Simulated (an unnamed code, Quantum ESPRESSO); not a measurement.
# Quantum ESPRESSO and the unnamed code on the carriers of BaCaS2 (invented, CuAu-ordered zincblende type), part 4 of 5

How far can the band-edge numbers of BaCaS2 (invented, CuAu-ordered zincblende type) be trusted? Compute them twice, with different programs.

Quantum ESPRESSO 7.5 and the unnamed code; DFT PBE, scalar-relativistic, plane waves, SG15 norm-conserving pseudopotentials (the session's first sound run).

So far. Step 4 (Effective masses, Quantum ESPRESSO): The refined gap is 2.469 eV, within a few meV of the value on the ground-state mesh. Spin–orbit coupling is left out, and with these heavy atoms it can move the edges and change the masses. Step 6 (Deformation potentials, Quantum ESPRESSO): One per cent more volume, by uniform scaling, moves the gap of 2.47 eV by -8 meV.

**7. Zone-centre phonons and dielectric response, Quantum ESPRESSO**

Polar scattering is set by the two dielectric constants and the longitudinal optical modes, which linear response at the zone centre gives.

This step: DFT PBE, scalar-relativistic, plane waves, SG15 norm-conserving pseudopotentials (Quantum ESPRESSO 7.5).

Contents of ph.in:

```
phonons
&INPUTPH
  prefix = 'x'
  outdir = './tmp'
  fildyn = 'g.dyn'
  tr2_ph = 1.0d-16
  epsil  = .true.
/
0.000000000 0.000000000 0.000000000
```

Contents of scf.in:

```
&CONTROL
  calculation = 'scf'
  prefix      = 'x'
  outdir      = './tmp'
  pseudo_dir  = './pseudo'
  tprnfor     = .true.
  tstress     = .true.
/
&SYSTEM
  ibrav       = 0
  nat         = 4
  ntyp        = 3
  ecutwfc     = 60.0
  occupations = 'fixed'
  nbnd        = 18
/
&ELECTRONS
  conv_thr         = 1.0d-12
  mixing_beta      = 0.7
  electron_maxstep = 100
/
ATOMIC_SPECIES
 Ca     40.0780  Ca.upf
 Ba    137.3270  Ba.upf
 S      32.0600  S.upf
CELL_PARAMETERS angstrom
     4.745840652    0.000000000    0.000000000
     0.000000000    4.745840652    0.000000000
     0.000000000    0.000000000    6.547623763
ATOMIC_POSITIONS crystal
 Ca     0.000000000   0.000000000   0.000000000
 Ba     0.500000000   0.500000000   0.500000000
 S      0.000000000   0.500000000   0.215389768
 S      0.500000000   0.000000000   0.784610232
K_POINTS automatic
 6 6 4 0 0 0
```

The run is started by

```bash
$ OMP_NUM_THREADS=1 mpirun -n 4 ph.x -nk 4 -in ph.in > ph.out
```

Output:

```text
[banner, memory and clock lines left out]
Program PHONON v.7.5

     ./tmp/x.save/

     IMPORTANT: XC functional enforced from input :
     Exchange-correlation= PBE
                           (   1   4   3   4   0   0   0)
     Any further DFT definition will be discarded
     Please, verify this is what you really want

     G-vector sticks info

     Reading collected, re-writing distributed wavefunctions in ./tmp/

     Number and degeneracy of irreps per q-point
       N         xq(1)         xq(2)         xq(3)   N irreps
       1   0.000000000   0.000000000   0.000000000       8
        1   1   1   1   2   2   2   2

     Calculation of q =    0.0000000   0.0000000   0.0000000

     phonons

     bravais-lattice index     =            0
     lattice parameter (alat)  =       8.9683  a.u.
     unit-cell volume          =     995.1914 (a.u.)^3
     number of atoms/cell      =            4
     number of atomic types    =            3
     kinetic-energy cut-off    =      60.0000  Ry
     charge density cut-off    =     240.0000  Ry
     convergence threshold     =      1.0E-16
     beta                      =       0.7000
     number of iterations used =            4
     Exchange-correlation= PBE
                           (   1   4   3   4   0   0   0)

     celldm(1)=    8.96834  celldm(2)=    0.00000  celldm(3)=    0.00000
     celldm(4)=    0.00000  celldm(5)=    0.00000  celldm(6)=    0.00000

     crystal axes: (cart. coord. in units of alat)
               a(1) = (  1.0000  0.0000  0.0000 )
               a(2) = (  0.0000  1.0000  0.0000 )
               a(3) = (  0.0000  0.0000  1.3797 )

     reciprocal axes: (cart. coord. in units 2 pi/alat)
               b(1) = (  1.0000  0.0000  0.0000 )
               b(2) = (  0.0000  1.0000  0.0000 )
               b(3) = (  0.0000  0.0000  0.7248 )

     Atoms inside the unit cell:

     Cartesian axes

     site n.  atom      mass           positions (alat units)
        1  Ca     40.0780   tau(    1) = (    0.00000    0.00000    0.00000  )
        2  Ba    137.3270   tau(    2) = (    0.50000    0.50000    0.68983  )
        3  S      32.0600   tau(    3) = (    0.00000    0.50000    0.29716  )
        4  S      32.0600   tau(    4) = (    0.50000    0.00000    1.08249  )

     Computing dynamical matrix for
                    q = (   0.0000000   0.0000000   0.0000000 )

      9 Sym.Ops. (with q -> -q+G )

     G cutoff =  488.9625  (  62529 G-vectors)     FFT grid: ( 45, 45, 64)
     number of k points=    30
                       cart. coord. in units 2pi/alat
        k(    1) = (   0.0000000   0.0000000   0.0000000), wk =   0.0138889
        k(    2) = (   0.0000000   0.0000000   0.1812047), wk =   0.0277778
        k(    3) = (   0.0000000   0.0000000  -0.3624094), wk =   0.0138889
        k(    4) = (   0.0000000   0.1666667   0.0000000), wk =   0.0555556
        k(    5) = (   0.0000000   0.1666667   0.1812047), wk =   0.1111111
        k(    6) = (   0.0000000   0.1666667  -0.3624094), wk =   0.0555556
        k(    7) = (   0.0000000   0.3333333   0.0000000), wk =   0.0555556
        k(    8) = (   0.0000000   0.3333333   0.1812047), wk =   0.1111111
        k(    9) = (   0.0000000   0.3333333  -0.3624094), wk =   0.0555556
        k(   10) = (   0.0000000  -0.5000000   0.0000000), wk =   0.0277778
        k(   11) = (   0.0000000  -0.5000000   0.1812047), wk =   0.0555556
        k(   12) = (   0.0000000  -0.5000000  -0.3624094), wk =   0.0277778
        k(   13) = (   0.1666667   0.1666667   0.0000000), wk =   0.0555556
        k(   14) = (   0.1666667   0.1666667   0.1812047), wk =   0.1111111
        k(   15) = (   0.1666667   0.1666667  -0.3624094), wk =   0.0555556
        k(   16) = (   0.1666667   0.3333333   0.0000000), wk =   0.1111111
[...]
k(   23) = (   0.3333333   0.3333333   0.1812047), wk =   0.1111111
        k(   24) = (   0.3333333   0.3333333  -0.3624094), wk =   0.0555556
        k(   25) = (   0.3333333  -0.5000000   0.0000000), wk =   0.0555556
        k(   26) = (   0.3333333  -0.5000000   0.1812047), wk =   0.1111111
        k(   27) = (   0.3333333  -0.5000000  -0.3624094), wk =   0.0555556
        k(   28) = (  -0.5000000  -0.5000000   0.0000000), wk =   0.0138889
        k(   29) = (  -0.5000000  -0.5000000   0.1812047), wk =   0.0277778
        k(   30) = (  -0.5000000  -0.5000000  -0.3624094), wk =   0.0138889

     PseudoPot. # 1 for Ca read from file:
     ./pseudo/Ca.upf
     Pseudo is Norm-conserving, Zval = 10.0
     Using radial grid of  602 points,  6 beta functions with:
                l(1) =   0
                l(2) =   0
                l(3) =   1
                l(4) =   1
                l(5) =   2
                l(6) =   2

     PseudoPot. # 2 for Ba read from file:
     ./pseudo/Ba.upf
     Pseudo is Norm-conserving, Zval = 10.0
     Using radial grid of  602 points,  8 beta functions with:
                l(1) =   0
                l(2) =   0
                l(3) =   1
                l(4) =   1
                l(5) =   2
                l(6) =   2
                l(7) =   3
                l(8) =   3

     PseudoPot. # 3 for S  read from file:
     ./pseudo/S.upf
     Pseudo is Norm-conserving, Zval =  6.0
     Using radial grid of  602 points,  4 beta functions with:
                l(1) =   0
                l(2) =   0
                l(3) =   1
                l(4) =   1

     Mode symmetry, D_2d (-42m) point group:

     Electric field:
     Dielectric constant
     Born effective charges as d Force / d E

     Atomic displacements:
     There are    8 irreducible representations

     Representation     1      1 modes -  To be done

     Representation     2      1 modes -  To be done

     Representation     3      1 modes -  To be done

     Representation     4      1 modes -  To be done

     Representation     5      2 modes -  To be done

     Representation     6      2 modes -  To be done

     Representation     7      2 modes -  To be done

     Representation     8      2 modes -  To be done

     Alpha used in Ewald sum =   2.3000

     Electric Fields Calculation

      thresh= 1.000E-02 alpha_mix =  0.700 |ddv_scf|^2 =  2.445E-07

      thresh= 4.945E-05 alpha_mix =  0.700 |ddv_scf|^2 =  4.876E-08

      thresh= 2.208E-05 alpha_mix =  0.700 |ddv_scf|^2 =  3.301E-09

      thresh= 5.746E-06 alpha_mix =  0.700 |ddv_scf|^2 =  1.508E-09

      thresh= 3.884E-06 alpha_mix =  0.700 |ddv_scf|^2 =  5.912E-11

      thresh= 7.689E-07 alpha_mix =  0.700 |ddv_scf|^2 =  1.074E-12

      thresh= 1.036E-07 alpha_mix =  0.700 |ddv_scf|^2 =  1.628E-13

      thresh= 4.035E-08 alpha_mix =  0.700 |ddv_scf|^2 =  2.466E-14

[...]
atom    3  S     Mean Z*:       -2.10633
      Ex  (       -2.02820       -0.00000        0.00000 )
      Ey  (        0.00000       -2.18961        0.00000 )
      Ez  (        0.00000        0.00000       -2.10118 )
           atom    4  S     Mean Z*:       -2.10633
      Ex  (       -2.18961        0.00000        0.00000 )
      Ey  (       -0.00000       -2.02820        0.00000 )
      Ez  (        0.00000        0.00000       -2.10118 )

          Effective charges Sum: Mean:        0.00002
              0.00005       -0.00000        0.00000
             -0.00000        0.00005        0.00000
              0.00000        0.00000       -0.00005

          Effective charges (d Force / dE) in cartesian axis with asr applied:
           atom    1  Ca    Mean Z*:        2.03511
      E*x (        2.14163        0.00000        0.00000 )
      E*y (        0.00000        2.14163        0.00000 )
      E*z (        0.00000        0.00000        1.82205 )
           atom    2  Ba    Mean Z*:        2.17756
      E*x (        2.07620        0.00000        0.00000 )
      E*y (        0.00000        2.07620        0.00000 )
      E*z (        0.00000        0.00000        2.38028 )
           atom    3  S     Mean Z*:       -2.10633
      E*x (       -2.02821       -0.00000        0.00000 )
      E*y (        0.00000       -2.18962        0.00000 )
      E*z (        0.00000        0.00000       -2.10117 )
           atom    4  S     Mean Z*:       -2.10633
      E*x (       -2.18962        0.00000        0.00000 )
      E*y (       -0.00000       -2.02821        0.00000 )
      E*z (        0.00000        0.00000       -2.10117 )

     Representation #   1 mode #   1

     Self-consistent Calculation

      thresh= 1.000E-02 alpha_mix =  0.700 |ddv_scf|^2 =  4.726E-06

      thresh= 2.174E-04 alpha_mix =  0.700 |ddv_scf|^2 =  6.408E-06

      thresh= 2.531E-04 alpha_mix =  0.700 |ddv_scf|^2 =  1.629E-09

      thresh= 4.036E-06 alpha_mix =  0.700 |ddv_scf|^2 =  2.737E-10

      thresh= 1.655E-06 alpha_mix =  0.700 |ddv_scf|^2 =  2.979E-11

[...]
End of self-consistent calculation

     Convergence has been achieved

     Representation #   2 mode #   2

     Self-consistent Calculation

[...]
End of self-consistent calculation

     Convergence has been achieved

     Representation #   3 mode #   3

     Self-consistent Calculation

[...]
End of self-consistent calculation

     Convergence has been achieved

     Representation #   4 mode #   4

     Self-consistent Calculation

[...]
End of self-consistent calculation

     Convergence has been achieved

     Representation #   5 modes #   5   6

     Self-consistent Calculation

[...]
End of self-consistent calculation

     Convergence has been achieved

     Representation #   6 modes #   7   8

     Self-consistent Calculation

[...]
End of self-consistent calculation

     Convergence has been achieved

     Representation #   7 modes #   9  10

     Self-consistent Calculation

[...]
End of self-consistent calculation

     Convergence has been achieved

     Representation #   8 modes #  11  12

     Self-consistent Calculation

[...]
thresh= 9.003E-05 alpha_mix =  0.700 |ddv_scf|^2 =  3.176E-07

      thresh= 5.635E-05 alpha_mix =  0.700 |ddv_scf|^2 =  2.182E-09

      thresh= 4.671E-06 alpha_mix =  0.700 |ddv_scf|^2 =  5.015E-11

      thresh= 7.082E-07 alpha_mix =  0.700 |ddv_scf|^2 =  4.115E-12

      thresh= 2.029E-07 alpha_mix =  0.700 |ddv_scf|^2 =  1.746E-13

      thresh= 4.179E-08 alpha_mix =  0.700 |ddv_scf|^2 =  1.184E-14

      thresh= 1.088E-08 alpha_mix =  0.700 |ddv_scf|^2 =  6.403E-16

      thresh= 2.530E-09 alpha_mix =  0.700 |ddv_scf|^2 =  6.208E-17

     End of self-consistent calculation

     Convergence has been achieved

     Number of q in the star =    1
     List of q in the star:
          1   0.000000000   0.000000000   0.000000000

          Dielectric constant in cartesian axis

          (       3.683586705       0.000000000       0.000000000 )
          (       0.000000000       3.683586705       0.000000000 )
          (       0.000000000       0.000000000       3.723233109 )

          Effective charges (d Force / dE) in cartesian axis without acoustic sum rule applied (asr)

           atom    1  Ca    Mean Z*:        2.03511
      Ex  (        2.14164        0.00000        0.00000 )
      Ey  (       -0.00000        2.14164        0.00000 )
      Ez  (        0.00000        0.00000        1.82204 )
           atom    2  Ba    Mean Z*:        2.17757
      Ex  (        2.07622        0.00000        0.00000 )
      Ey  (        0.00000        2.07622        0.00000 )
      Ez  (        0.00000        0.00000        2.38026 )
           atom    3  S     Mean Z*:       -2.10633
      Ex  (       -2.02820       -0.00000        0.00000 )
      Ey  (        0.00000       -2.18961        0.00000 )
      Ez  (        0.00000        0.00000       -2.10118 )
           atom    4  S     Mean Z*:       -2.10633
      Ex  (       -2.18961        0.00000        0.00000 )
      Ey  (       -0.00000       -2.02820        0.00000 )
      Ez  (        0.00000        0.00000       -2.10118 )

          Effective charges Sum: Mean:        0.00002
              0.00005       -0.00000        0.00000
             -0.00000        0.00005        0.00000
              0.00000        0.00000       -0.00005

          Effective charges (d Force / dE) in cartesian axis with asr applied:
           atom    1  Ca    Mean Z*:        2.03511
      E*x (        2.14163        0.00000        0.00000 )
      E*y (        0.00000        2.14163        0.00000 )
      E*z (        0.00000        0.00000        1.82205 )
           atom    2  Ba    Mean Z*:        2.17756
      E*x (        2.07620        0.00000        0.00000 )
      E*y (        0.00000        2.07620        0.00000 )
      E*z (        0.00000        0.00000        2.38028 )
           atom    3  S     Mean Z*:       -2.10633
      E*x (       -2.02821       -0.00000        0.00000 )
      E*y (        0.00000       -2.18962        0.00000 )
      E*z (        0.00000        0.00000       -2.10117 )
           atom    4  S     Mean Z*:       -2.10633
      E*x (       -2.18962        0.00000        0.00000 )
      E*y (       -0.00000       -2.02821        0.00000 )
      E*z (        0.00000        0.00000       -2.10117 )

     Diagonalizing the dynamical matrix

     q = (    0.000000000   0.000000000   0.000000000 )

 **************************************************************************
     freq (    1) =       0.443458 [THz] =      14.792165 [cm-1]
     freq (    2) =       0.443458 [THz] =      14.792165 [cm-1]
     freq (    3) =       0.454056 [THz] =      15.145694 [cm-1]
     freq (    4) =       2.454907 [THz] =      81.886886 [cm-1]
     freq (    5) =       2.454907 [THz] =      81.886886 [cm-1]
     freq (    6) =       4.735673 [THz] =     157.965049 [cm-1]
     freq (    7) =       5.749141 [THz] =     191.770695 [cm-1]
     freq (    8) =       5.749141 [THz] =     191.770695 [cm-1]
     freq (    9) =       6.676243 [THz] =     222.695506 [cm-1]
     freq (   10) =       6.715684 [THz] =     224.011112 [cm-1]
     freq (   11) =       7.004421 [THz] =     233.642322 [cm-1]
     freq (   12) =       7.004421 [THz] =     233.642322 [cm-1]
 **************************************************************************

     Mode symmetry, D_2d (-42m) point group:

     freq (   1-   2) =         14.8  [cm-1]   --> E    X_5  W_3   I+R
     freq (   3-   3) =         15.1  [cm-1]   --> B_2  X_3  W_2   I+R
     freq (   4-   5) =         81.9  [cm-1]   --> E    X_5  W_3   I+R
     freq (   6-   6) =        158.0  [cm-1]   --> B_2  X_3  W_2   I+R
     freq (   7-   8) =        191.8  [cm-1]   --> E    X_5  W_3   I+R
     freq (   9-   9) =        222.7  [cm-1]   --> A_1  X_1  W_1   R
     freq (  10-  10) =        224.0  [cm-1]   --> B_2  X_3  W_2   I+R
     freq (  11-  12) =        233.6  [cm-1]   --> E    X_5  W_3   I+R
```

Hardware: 4 MPI ranks of Intel Xeon Platinum 8375C at 2.90GHz (Ice Lake), shared host.

ε∞:

```
3.68 0.00 0.00
0.00 3.68 0.00
0.00 0.00 3.72
```

Born charge (rows field, columns displacement), before the sum rule (e), principal values of the symmetric part by kind of site:

| atom | atoms with these values | low | middle | high | mean |
| --- | --- | --- | --- | --- | --- |
| Ca1 | 1 | 1.82 | 2.14 | 2.14 | 2.04 |
| Ba2 | 1 | 2.08 | 2.08 | 2.38 | 2.18 |
| S3 | 2 | -2.19 | -2.10 | -2.03 | -2.11 |

In full for Ba2:

```
2.08 0.00 0.00
0.00 2.08 0.00
0.00 0.00 2.38
```

Normalised displacements of the dynamical-matrix file; no sum rule. Modes at Γ, with each element's share of the kinetic energy:

| mode | frequency (cm⁻¹) | symmetry | Ca % | Ba % | S % |
| --- | --- | --- | --- | --- | --- |
| 1 | 14.8 | E X_5 W_3 I+R | 14 | 61 | 25 |
| 2 | 14.8 | E X_5 W_3 I+R | 14 | 61 | 25 |
| 3 | 15.1 | B_2 X_3 W_2 I+R | 16 | 58 | 26 |
| 4 | 81.9 | E X_5 W_3 I+R | 38 | 23 | 39 |
| 5 | 81.9 | E X_5 W_3 I+R | 38 | 23 | 39 |
| 6 | 158.0 | B_2 X_3 W_2 I+R | 28 | 42 | 31 |
| 7 | 191.8 | E X_5 W_3 I+R | 0 | 16 | 84 |
| 8 | 191.8 | E X_5 W_3 I+R | 0 | 16 | 84 |
| 9 | 222.7 | A_1 X_1 W_1 R | 0 | 0 | 100 |
| 10 | 224.0 | B_2 X_3 W_2 I+R | 57 | 0 | 43 |
| 11 | 233.6 | E X_5 W_3 I+R | 48 | 0 | 52 |
| 12 | 233.6 | E X_5 W_3 I+R | 48 | 0 | 52 |

Displacements in mode 1 (14.8 cm⁻¹), the largest set to 1:
```
Ca1 -0.87 -0.72  0.00
Ba2 -1.00 -0.82  0.00
S3  -0.98 -0.74  0.00
S4  -0.89 -0.81  0.00
```

Displacements in mode 11 (233.6 cm⁻¹), the largest set to 1:
```
Ca1 -0.13  0.88  0.00
Ba2  0.00  0.03  0.00
S3   0.03 -1.00  0.00
S4   0.15 -0.17  0.00
```

The three lowest modes stand at up to 15 cm⁻¹ in size, where pure translations would give zero.

(Continued in part 5 of 5.)

[Launcher and loader lines and one remark on files are left out of these logs.]

[Logs are printed without paths, hosts, clocks, repeated set-up lines and the standing remarks that a program may print on its own settings, such as how far it seeks lower states.]

[Hosts, paths, dates, database ids (printed as entryN), source tags and the programs' standing remarks are cut or masked in the printed files.]
